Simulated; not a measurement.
# TePb (Fm-3m) at temperature and pressure

Wanted: expansion, heat capacity and stiffness of TePb along isobars.

Method: DFT RPBE, scalar-relativistic, plane waves, PAW.

**1. Set-up**

Symmetry: Fm-3m, No. 225, cubic system. Conventional cell: a = 6.462 Å, b = 6.462 Å, c = 6.462 Å, α = 90.00°, β = 90.00°, γ = 90.00°. Te has 6 Pb at 3.23 Å nearest. Nearest to Pb lie 6 Te at 3.23 Å. Farther neighbours and most contacts between anions are not listed.

**2. A first coarse run**

A cheap single point shows whether the cell is a metal or an insulator and how far it is from rest; that sets the k-mesh and the occupations of what follows.

input.yaml

```yaml
crystal:
  lattice:
    - [0.0, 3.231, 3.231]
    - [3.231, 0.0, 3.231]
    - [3.231, 3.231, 0.0]
  atoms:
    - { symbol: Te, position: [0.5, 0.5, 0.5] }
    - { symbol: Pb, position: [0.0, 0.0, 0.0] }
kpoints:
  mp_grid: { grid: [6, 6, 6] }
hamiltonian:
  xc: rpbe
scf:
  occupations: { method: gaussian, width: 0.1 }
output:
  forces: true
  stress: true
  eigenvalues: true
```

The run is started by

```bash
$ dft run input.yaml --threads 4 --pin off --max-ram 8192MiB --backend cpu --events-out ev --progress --plain --runs-dir out
```

Numbers of over 12 decimals in the logs are rounded to 6 here.

The log of the run:

```text
Engine: dft, aarch64-unknown-linux-gnu
Pseudopotentials: kind: paw
Pseudopotential: Te, paw, valence charge 16, recommended cutoff 420 eV (normal), Te.paw
Pseudopotential: Pb, paw, valence charge 14, recommended cutoff 420 eV (normal), Pb.paw
Functional definition: RPBE
  parameter kappa = 0.804
  parameter beta = 0.066725
  exchange = rpbe_x(kappa = kappa, mu = beta*pi^2/3)
  correlation = pbe_c(beta = beta)
Crystal: 2 atoms, lattice volume = 67.459 Å³
Basis set: ecut = 420 eV, 1363 PW (Γ), exchange–correlation on 64×64×64 points (8 copies of the dense FFT grid, shifted against one another)
Bands: 19, of which v1, the nominal top of the filled ones, is band 15 counted from 1 (14 counted from 0)
Symmetry: 48 space group operations
Space group: Fm-3m (ITA 225), of the structure as read, at distance tolerance 4.1e-5 Å
k-points: 16 of 216
Non-local potential: Te, projectors of the file, l = 0: 2, l = 1: 2, l = 2: 2, l = 3: 2
Non-local potential: Pb, projectors of the file, l = 0: 2, l = 1: 2, l = 2: 2, l = 3: 2
PAW form: soft (Blöchl's): semilocal exchange-correlation on the pseudo side does not see the compensation charge
PAW frozen core: Te, regenerated for the run's functional, and the local potential with it (the file was generated under x = pbe(κ = 0.804, μ = 0.219515), c = pbe(β = 0.066725))
PAW frozen core: Pb, regenerated for the run's functional, and the local potential with it (the file was generated under x = pbe(κ = 0.804, μ = 0.219515), c = pbe(β = 0.066725))
PAW one-centre angular grid: Te, 590 points (default); XC on 64 Gauss nodes
PAW one-centre angular grid: Pb, 590 points (default); XC on 64 Gauss nodes
Initial density: superposition of atomic densities (neutral atoms: chi_scale 0, normalization atom), corrected by the library's trained network
Initial wavefunctions: pseudopotential atomic-orbital guess
Functional: x = rpbe, c = pbe(β = 0.066725)
SCF iter   1: F=—  HF=-18911.288096 eV  |F-HF|=—  |Δ(HF+E_count)|=         —  Δρ=1.92e-3  dr2=2.07e-3  ethr=1.77e-3  ⟨swp⟩=6.4  Hψ=1559  notcnv=0
preconditioner: auto → none  [insulator: Δε(μ)=0.796 eV  Ē_g=14.817 eV  σ=0.100 eV  W_gap=1.00  n_scr=14 (ndim 8)  ℏωp=20.2 eV  f_vac=0.014  D(μ)=0.00/eV (n_scr^D=0)  ε∞_Penn≈2.9]
SCF iter   2: F=—  HF=-18911.285900 eV  |F-HF|=—  |Δ(HF+E_count)|=   2.20e-3  Δρ=6.12e-4  dr2=1.46e-4  ethr=6.89e-6  ⟨swp⟩=2.2  Hψ=684  notcnv=0
SCF iter   3: F=—  HF=-18911.285993 eV  |F-HF|=—  |Δ(HF+E_count)|=   9.23e-5  Δρ=3.20e-4  dr2=3.71e-5  ethr=4.87e-7  ⟨swp⟩=3.0  Hψ=553  notcnv=0
SCF iter   4: F=—  HF=-18911.286045 eV  |F-HF|=—  |Δ(HF+E_count)|=   5.26e-5  Δρ=4.72e-5  dr2=3.81e-6  ethr=1.24e-7  ⟨swp⟩=2.0  Hψ=384  notcnv=0
SCF iter   5: F=—  HF=-18911.286044 eV  |F-HF|=—  |Δ(HF+E_count)|=   1.22e-6  Δρ=1.52e-5  dr2=1.86e-7  ethr=1.27e-8  ⟨swp⟩=2.1  Hψ=433  notcnv=0
SCF iter   6: F=-18911.286044 eV  HF=-18911.286044 eV  |F-HF|=1.84e-8  |Δ(HF+E_count)|=   1.67e-7  Δρ=4.53e-6  dr2=2.21e-8  ethr=3.33e-10  ⟨swp⟩=6.8  Hψ=1512  notcnv=0
SCF 1 converged in 6 iterations: F = -18911.286044 eV  dr2 = 2.21e-8
  greatest PAW one-centre occupation: 0.997 electrons in one spin orbital (limit 2), on the Te atom at site 0 (counted from 0), in its partial waves of l = 2
SCF converged after 6 iterations
Free energy (F): -18911.286044 eV
Harris-Foulkes:  -18911.286044 eV  (|F-HF|=1.84e-8)
Internal energy: -18911.286044 eV  (E = F + TS)
E sigma→0 (E₀):  -18911.286044 eV
Fermi energy:    9.227219 eV
--- Per-component energies (eV) ---
  E_band       = -313.655198
  E_kinetic    = 468.083951
  E_local      = -2384.844013  (includes V_loc(G=0)·N_el)
  E_nonlocal   = 38.650970
  E_hartree    = 1256.283028
  E_xc         = -346.113109
  E_vxc        = -236.699957  (∫ρ·V_xc dr)
  E_paw        = -15090.466659  (= ΣΔE_a)
  E_vpaw       = -711.418106  (= ΣTr[D̂ρ^β])
  E_aug_tail   = -0.000140  (compensation charges beyond the density's cutoff)
  E_ewald      = -2852.919164
  E_core_change = 0.039091  (= ΣΔE_core)
  E_smearing   = -0.000000  (= −TS)
  E_closure    = 0.000000  (closes the sum)
  Σ components = -18911.286044   (vs F -18911.286044, Δ=0.00e0)
--- Forces (eV/Å), atoms counted from 1 ---
  atom   1  Te     0.00000000    -0.00000000    -0.00000000
  atom   2  Pb    -0.00000000     0.00000000    -0.00000000
  max |Σ_I F_I| component: 2.46e-29 eV/Å
--- Stress (GPa, compression-positive) ---
        3.671586       0.000000       0.000000
        0.000000       3.671586       0.000000
       -0.000000      -0.000000       3.671586
  P = ⅓ Tr σ = 3.6716 GPa (36.716 kbar)
--- Band table (eV; the first three rows and the last of 16) ---
  k-point 0: bands = [... 11 lower, 3.2697, 7.4611, 7.4611, 7.4611, 12.9363, 12.9363, 12.9363, 14.6586]
  k-point 1: bands = [... 11 lower, 2.5322, 7.5325, 7.5325, 7.8630, 11.7703, 11.9928, 11.9928, 14.5484]
  k-point 2: bands = [... 11 lower, 1.1277, 7.7439, 7.7439, 8.4541, 10.3398, 10.7014, 10.7014, 15.5086]
  k-point 15: bands = [... 11 lower, 1.0304, 4.6701, 5.4827, 7.5622, 11.6506, 13.1989, 14.8536, 14.9000]
```

Run time: 0.51 s. Hardware: 4 threads of Arm Neoverse V2, shared host; peak memory 0.34 GiB; 1.5 s of CPU time.

Reading the cycles: dr2 is the Hartree energy of the density residual (eV), the measure of convergence; HF is the Harris–Foulkes estimate of the energy, which meets the free energy F at convergence.

This step gave:

```
pressure          : 3.672 GPa
gap on the k-mesh : 0.7943 eV
volume per atom   : 33.73 Å³
```

The start is under 3.7 GPa at this level and looks like an insulator or semiconductor on this mesh.

**3. Finding the static equilibrium**

Phonons are second derivatives about a minimum, so cell and atoms are relaxed first, inside the symmetry of the start.

input.yaml, the sections that differ from step 2:

```yaml
kpoints:
  mp_grid: { grid: [8, 8, 8] }
scf:
  occupations: { method: gaussian, width: 0.02 }
relax:
  adjacent_minimum: "off"
  f_tol: 0.005
  max_steps: 80
  cell: { stress_tol: 0.05 }
# crystal, hamiltonian, output: as in step 2
```

The log of the run:

```text
[...]
Crystal: 2 atoms, lattice volume = 67.459 Å³
Basis set: ecut = 420 eV, 1363 PW (Γ), exchange–correlation on 64×64×64 points (8 copies of the dense FFT grid, shifted against one another)
Bands: 19, of which v1, the nominal top of the filled ones, is band 15 counted from 1 (14 counted from 0)
Symmetry: 48 space group operations
[...]
k-points: 29 of 512
[...]
SCF iter   1: F=—  HF=-18911.287539 eV  |F-HF|=—  |Δ(HF+E_count)|=         —  Δρ=1.93e-3  dr2=2.08e-3  ethr=1.77e-3  ⟨swp⟩=6.8  Hψ=2930  notcnv=0
[...]
SCF iter   6: F=-18911.285359 eV  HF=-18911.285359 eV  |F-HF|=1.26e-8  |Δ(HF+E_count)|=   1.49e-7  Δρ=3.96e-6  dr2=1.74e-8  ethr=3.33e-10  ⟨swp⟩=6.3  Hψ=2626  notcnv=0
SCF 1 converged in 6 iterations: F = -18911.285359 eV  dr2 = 1.74e-8
[...]
relax step   1: F+E_penalty+E_count = -18911.28535899 eV  Δ(F+E_penalty+E_count) = +0.000e0 eV  max|allowed force component| = 2.097e-29 eV/Å  Δτ_max = 0.0000 Å  P = +3.663 GPa  Ω = 67.459 Å³  (6 SCF iters, dr2 threshold 1.00e-7 eV, accepted)
Crystal: 2 atoms, lattice volume = 75.119 Å³
Basis set: ecut = 420 eV, 1459 PW (Γ), exchange–correlation on 64×64×64 points (8 copies of the dense FFT grid, shifted against one another)
[...]
iter 1 solved again at ethr=9.88e-6 eV; its pass at ethr=3.10e-3 eV (dr2=2.96e-3 eV) is discarded
[...]
SCF iter   5: F=-18911.347298 eV  HF=-18911.347298 eV  |F-HF|=1.54e-7  |Δ(HF+E_count)|=   5.04e-6  Δρ=1.22e-5  dr2=1.09e-7  ethr=6.67e-10  ⟨swp⟩=5.2  Hψ=2990  notcnv=0
SCF 2 converged in 5 iterations: F = -18911.347298 eV  dr2 = 1.09e-7
relax step   2: F+E_penalty+E_count = -18911.34729847 eV  Δ(F+E_penalty+E_count) = -6.194e-2 eV  max|allowed force component| = 8.250e-30 eV/Å  Δτ_max = 0.0000 Å  P = -0.620 GPa  Ω = 75.119 Å³  energy of the carried Pulay correction = -9.564e-4 eV  (5 SCF iters, dr2 threshold 2.00e-7 eV, accepted)
Crystal: 2 atoms, lattice volume = 73.905 Å³
[...]
SCF iter   4: F=-18911.350179 eV  HF=-18911.350179 eV  |F-HF|=5.81e-8  |Δ(HF+E_count)|=   1.68e-6  Δρ=7.84e-6  dr2=4.83e-8  ethr=6.67e-10  ⟨swp⟩=4.8  Hψ=2717  notcnv=0
SCF 3 converged in 4 iterations: F = -18911.350179 eV  dr2 = 4.83e-8
relax step   3: F+E_penalty+E_count = -18911.35017869 eV  Δ(F+E_penalty+E_count) = -2.880e-3 eV  max|allowed force component| = 3.103e-29 eV/Å  Δτ_max = 0.0000 Å  P = -0.094 GPa  Ω = 73.905 Å³  energy of the carried Pulay correction = -8.117e-4 eV  (4 SCF iters, dr2 threshold 2.00e-7 eV, accepted)
[...]
relax step   4: F+E_penalty+E_count = -18911.35026575 eV  Δ(F+E_penalty+E_count) = -8.707e-5 eV  max|allowed force component| = 1.226e-29 eV/Å  Δτ_max = 0.0000 Å  P = +0.003 GPa  Ω = 73.692 Å³  energy of the carried Pulay correction = -7.860e-4 eV  (4 SCF iters, dr2 threshold 2.22e-8 eV, accepted)
[...]
SCF iter   6: F=-18911.351004 eV  HF=-18911.351004 eV  |F-HF|=5.46e-11  |Δ(HF+E_count)|=   1.04e-8  Δρ=8.95e-8  dr2=6.03e-12  ethr=1.00e-12  ⟨swp⟩=5.8  Hψ=3062  notcnv=0
SCF 5 converged in 6 iterations: F = -18911.351004 eV  dr2 = 6.03e-12
relax step   5: F+E_penalty+E_count = -18911.35100367 eV  Δ(F+E_penalty+E_count) = -7.379e-4 eV  max|allowed force component| = 7.116e-30 eV/Å  Δτ_max = 0.0000 Å  P = -0.001 GPa  Ω = 73.692 Å³  stress off target by 7.08e-4 GPa  SCF on the basis re-selected at this cell (its energy is not comparable with the rows above)  (6 SCF iters)
basis re-selected at this cell: Δ(F+E_penalty+E_count) = -7.379e-4 eV, ΔP = -0.003 GPa vs the last step (what re-selecting the basis moved, of the pressure what is left beyond the Pulay correction that the steps carried, after the strain that the cell walked since its last selection, with what the two solves' SCF thresholds leave and, on support functions, any second-order correction that the steps lacked; it is no m [...]
SCF converged after 6 iterations
Free energy (F): -18911.351004 eV
[...]
Internal energy: -18911.351004 eV  (E = F + TS)
E sigma→0 (E₀):  -18911.351004 eV
Fermi energy:    7.957780 eV
[...]
--- Stress (GPa, compression-positive) ---
       -0.000708      -0.000000      -0.000000
        0.000000      -0.000708       0.000000
       -0.000000       0.000000      -0.000708
  P = ⅓ Tr σ = -0.0007 GPa (-0.007 kbar)
--- Band table (eV; the first three rows and the last of 29) ---
  k-point 0: bands = [... 11 lower, 1.7077, 6.4405, 6.4405, 6.4405, 11.4826, 11.4826, 11.4826, 13.5159]
  k-point 1: bands = [... 11 lower, 1.3819, 6.4763, 6.4763, 6.6052, 10.7879, 10.9638, 10.9638, 13.3979]
  k-point 2: bands = [... 11 lower, 0.6114, 6.5861, 6.5861, 6.9425, 9.6978, 10.0415, 10.0415, 13.6795]
  k-point 28: bands = [... 11 lower, -0.1917, 4.3010, 4.3010, 7.2411, 9.2749, 12.6764, 12.6764, 14.2231]
--- Relaxed structure (4 steps of the walk, 4 accepted, 1 SCFs on fresh bases) ---
  F+E_penalty+E_count = -18911.35100367 eV   max|allowed force component| = 7.116e-30 eV/Å   (the final SCF, on the basis selected at the relaxed cell)
  cell:  # Å, volume = 73.6918 Å³
    - [0, 3.327589, 3.327589]
    - [3.327589, 0, 3.327589]
    - [3.327589, 3.327589, 0]
  atoms:
    - { symbol: Te, position: [0.5, 0.5, 0.5] }
    - { symbol: Pb, position: [0, 0, 0] }
```

Run time: 3.2 s. Hardware: 4 threads; peak memory 0.4 GiB.

Step by step:

| step | energy less that of the first step (eV) | largest force component (eV/Å) | pressure (GPa) | volume (Å³) |
| --- | --- | --- | --- | --- |
| 1 | 0.0000 | 0.0000 | 3.66 | 67.46 |
| 2 | -0.0619 | 0.0000 | -0.62 | 75.12 |
| 3 | -0.0648 | 0.0000 | -0.09 | 73.91 |
| 4 | -0.0649 | 0.0000 | 0.00 | 73.69 |
| 5* | -0.0656 | 0.0000 | 0.00 | 73.69 |

Relaxation steps marked * repeat the geometry before them on a plane-wave basis chosen anew for their cell, so energy and pressure can jump there.

The run keeps the 48 symmetry operations that it works with, so distortions that break them were not tested.

| conventional cell, symmetrised | before | after | change |
| --- | --- | --- | --- |
| a (Å) | 6.462 | 6.655 | +3.0 % |
| b (Å) | 6.462 | 6.655 | +3.0 % |
| c (Å) | 6.462 | 6.655 | +3.0 % |
| volume (Å³/atom) | 33.73 | 36.85 | +9.2 % |

The relaxed structure:

```
Te Pb
1.0
     0.00000    3.32759    3.32759
     3.32759    0.00000    3.32759
     3.32759    3.32759    0.00000
Te Pb
1 1
Cartesian
  3.3276 3.3276 3.3276
  0.0000 0.0000 0.0000
```

Numbers from this step:

```yaml
pressure: -7.08e-4 GPa
gap_on_the_k_mesh: 0.9655 eV
volume_per_atom: 36.85 Å³
```

The relaxation ends with a pressure of 0.00 GPa.

**4. A second relaxation**

The relaxation is run once more from where the first one ended, as the script does after a large change of volume or of the gap, with mesh and occupations reviewed.

input.yaml, the sections that differ from step 3:

```yaml
crystal:
  lattice:
    - [0.0, 3.3275889216, 3.3275889216]
    - [3.3275889216, 0.0, 3.3275889216]
    - [3.3275889216, 3.3275889216, 0.0]
  atoms:
    - { symbol: Te, position: [0.5, 0.5, 0.5] }
    - { symbol: Pb, position: [0.0, 0.0, 0.0] }
output:
  forces: true
  stress: true
  eigenvalues: true
  write_density: true
  write_potential: true
  elf: true
  volumetric_format: npy
# kpoints, hamiltonian, scf, relax: as in step 3
```

The log of the run:

```text
[...]
Crystal: 2 atoms, lattice volume = 73.692 Å³
Basis set: ecut = 420 eV, 1459 PW (Γ), exchange–correlation on 64×64×64 points (8 copies of the dense FFT grid, shifted against one another)
Bands: 19, of which v1, the nominal top of the filled ones, is band 15 counted from 1 (14 counted from 0)
Symmetry: 48 space group operations
[...]
k-points: 29 of 512
[...]
SCF iter   1: F=—  HF=-18911.352819 eV  |F-HF|=—  |Δ(HF+E_count)|=         —  Δρ=1.83e-3  dr2=2.30e-3  ethr=1.77e-3  ⟨swp⟩=6.8  Hψ=2874  notcnv=0
[...]
SCF iter   6: F=-18911.351004 eV  HF=-18911.351004 eV  |F-HF|=6.04e-8  |Δ(HF+E_count)|=   4.19e-7  Δρ=7.39e-6  dr2=6.83e-8  ethr=3.33e-10  ⟨swp⟩=8.3  Hψ=4360  notcnv=0
SCF 1 converged in 6 iterations: F = -18911.351004 eV  dr2 = 6.83e-8
[...]
relax step   1: F+E_penalty+E_count = -18911.35100364 eV  Δ(F+E_penalty+E_count) = +0.000e0 eV  max|allowed force component| = 2.192e-29 eV/Å  Δτ_max = 0.0000 Å  P = -0.000 GPa  Ω = 73.692 Å³  (6 SCF iters, dr2 threshold 1.00e-7 eV, accepted)
[...]
SCF iter   5: F=-18911.351004 eV  HF=-18911.351004 eV  |F-HF|=2.91e-11  |Δ(HF+E_count)|=  1.56e-10  Δρ=1.14e-7  dr2=1.26e-11  ethr=1.00e-12  ⟨swp⟩=5.6  Hψ=2861  notcnv=0
SCF 2 converged in 5 iterations: F = -18911.351004 eV  dr2 = 1.26e-11
relax step   2: F+E_penalty+E_count = -18911.35100367 eV  Δ(F+E_penalty+E_count) = -3.441e-8 eV  max|allowed force component| = 2.206e-29 eV/Å  Δτ_max = 0.0000 Å  P = -0.001 GPa  Ω = 73.692 Å³  stress off target by 7.00e-4 GPa  SCF on the basis re-selected at this cell (its energy is not comparable with the rows above)  (5 SCF iters)
[...]
SCF converged after 5 iterations
Free energy (F): -18911.351004 eV
[...]
Internal energy: -18911.351004 eV  (E = F + TS)
E sigma→0 (E₀):  -18911.351004 eV
Fermi energy:    7.957774 eV
[...]
--- Stress (GPa, compression-positive) ---
       -0.000700       0.000000       0.000000
       -0.000000      -0.000700      -0.000000
        0.000000      -0.000000      -0.000700
  P = ⅓ Tr σ = -0.0007 GPa (-0.007 kbar)
--- Band table (eV; the first three rows and the last of 29) ---
  k-point 0: bands = [... 11 lower, 1.7077, 6.4405, 6.4405, 6.4405, 11.4826, 11.4826, 11.4826, 13.5159]
  k-point 1: bands = [... 11 lower, 1.3819, 6.4763, 6.4763, 6.6052, 10.7879, 10.9638, 10.9638, 13.3979]
  k-point 2: bands = [... 11 lower, 0.6114, 6.5861, 6.5861, 6.9425, 9.6978, 10.0415, 10.0415, 13.6795]
  k-point 28: bands = [... 11 lower, -0.1917, 4.3010, 4.3010, 7.2411, 9.2749, 12.6764, 12.6764, 14.2231]
--- Relaxed structure (1 steps of the walk, 1 accepted, 1 SCFs on fresh bases) ---
[...]
cell:  # Å, volume = 73.6918 Å³
    - [0.0, 3.3275889216, 3.3275889216]
    - [3.3275889216, 0.0, 3.3275889216]
    - [3.3275889216, 3.3275889216, 0.0]
  atoms:
    - { symbol: Te, position: [0.5, 0.5, 0.5] }
    - { symbol: Pb, position: [0.0, 0.0, 0.0] }
```

Elapsed: 1.7 s, on 4 threads; peak memory 0.39 GiB.

Little changed from the start: no atom moved by 0.005 Å and no cell edge by 0.1 %.

Numbers from this step:

* pressure: -7.00e-4 GPa

ELF in the ac plane of the conventional cell at fractional y = 0.000, with atoms of Te and Pb within 0.2 Å of it. It is the smooth field of the valence electrons, not physical close to the nuclei.

Ten even steps from '0' (0.01) to '9' (0.65), each cell a mean:
```
0265479620048954540
3564379854479943564
6543259988899732455
4331126899997411234
5542112455543101345
9985211334432114799
8899523456553237998
4689634654465349974
0279745620145459840
1169745510046459840
1479734631255359852
6799623565664348986
9997312345543126999
8763101234432112577
4321013677765211234
5432137999999521345
5653269976789843466
1464379741268953552
0155489611048954630
```
Columns run along a (6.7 Å), rows up along c (6.7 Å), edges of the conventional cell, whose origin can differ from the input's. Atoms in or near the plane, at fractional coordinates: Te at (0.50, 0.00), Te at (0.00, 0.50), Pb at (0.00, 0.00), Pb at (0.50, 0.50).

Electrostatic potential energy in the ac plane of the conventional cell at fractional y = 0.000, with atoms of Te and Pb within 0.2 Å of it. With pseudopotentials it is smooth inside the atoms' cores, unlike the true potential.

Values in eV, 10 rows by 16 columns, each cell a mean:
```
-27 -31  -8   7   9   2  -6  17  22   2  -4   8   8   1 -25 -30
 -7   0   7  10  11   9   4  -2  -3   1   8  10  10   8   3  -5
  8   9  10  11  11  11   9   8   8   9  10  11  11  11   9   8
 -5  -3   6  10  10   7  -3 -15 -17  -9   4   9  10   8   0  -5
 31   9  -6   7   8  -1 -29 -27 -23 -32 -12   6   8   0  -4  26
 22   2  -4   8   8   1 -25 -30 -27 -31  -8   7   9   2  -6  17
 -3   1   8  10  10   8   3  -5  -7   0   7  10  11   9   4  -2
  8   9  10  11  11  11   9   8   8   9  10  11  11  11   9   8
-17  -9   4   9  10   8   0  -5  -5  -3   6  10  10   7  -3 -15
-23 -32 -12   6   8   0  -4  26  31   9  -6   7   8  -1 -29 -27
```
Columns run along a (6.7 Å; values clipped at the 3rd and 97th percentile), rows up along c (6.7 Å), edges of the conventional cell, whose origin can differ from the input's. Atoms in or near the plane, at fractional coordinates: Te at (0.50, 0.00), Te at (0.00, 0.50), Pb at (0.00, 0.00), Pb at (0.50, 0.50).

Valence density in the ac plane of the conventional cell at fractional y = 0.000, with atoms of Te and Pb within 0.2 Å of it. It is the smooth field of the valence electrons, not physical close to the nuclei.

Ten steps, logarithmic in the rise over the least value, from '_' (0 e/Å³) to '@' (15 e/Å³), each cell a mean:
```
%%##==::....::==%%@@@@**--::....--**%%
**++--..__..::--++##**==::..__..::==**
----..______..::------::..______..::--
....__________....::::..__________....
....____________......______________..
::....__________........__________..::
----::..______..------::..______..::--
**++--::..__..--++****==::..__..::==**
@@##==::....::==##%%##**--....::--**@@
@@%%++::....::++##%%%%**--....::--##@@
%%**==::....::==**####++--......--++%%
++==::..____..::==++==--..____..::--==
::::..________..::::::..________..::::
....____________......____________....
....____________........____________..
::::..________..::::::::..________..::
++==::..____..::==++==--::..____..--==
##**==::....::==**%%##++--......--++##
%%##++::....::++%%@@@@**--::....--**%%
```
Columns run along a (6.7 Å), rows up along c (6.7 Å), edges of the conventional cell, whose origin can differ from the input's. Atoms in or near the plane, at fractional coordinates: Te at (0.50, 0.00), Te at (0.00, 0.50), Pb at (0.00, 0.00), Pb at (0.50, 0.50).

[end of part 1 of 3]

[Logs are printed without paths, hosts, clocks, repeated set-up lines and the standing remarks that a program may print on its own settings, such as how far it seeks lower states.]

[Hosts, paths, dates, database ids (printed as entryN), source tags and the programs' standing remarks are cut or masked in the printed files.]

[A step with changed settings may run another functional than the one named; its input shows which.]
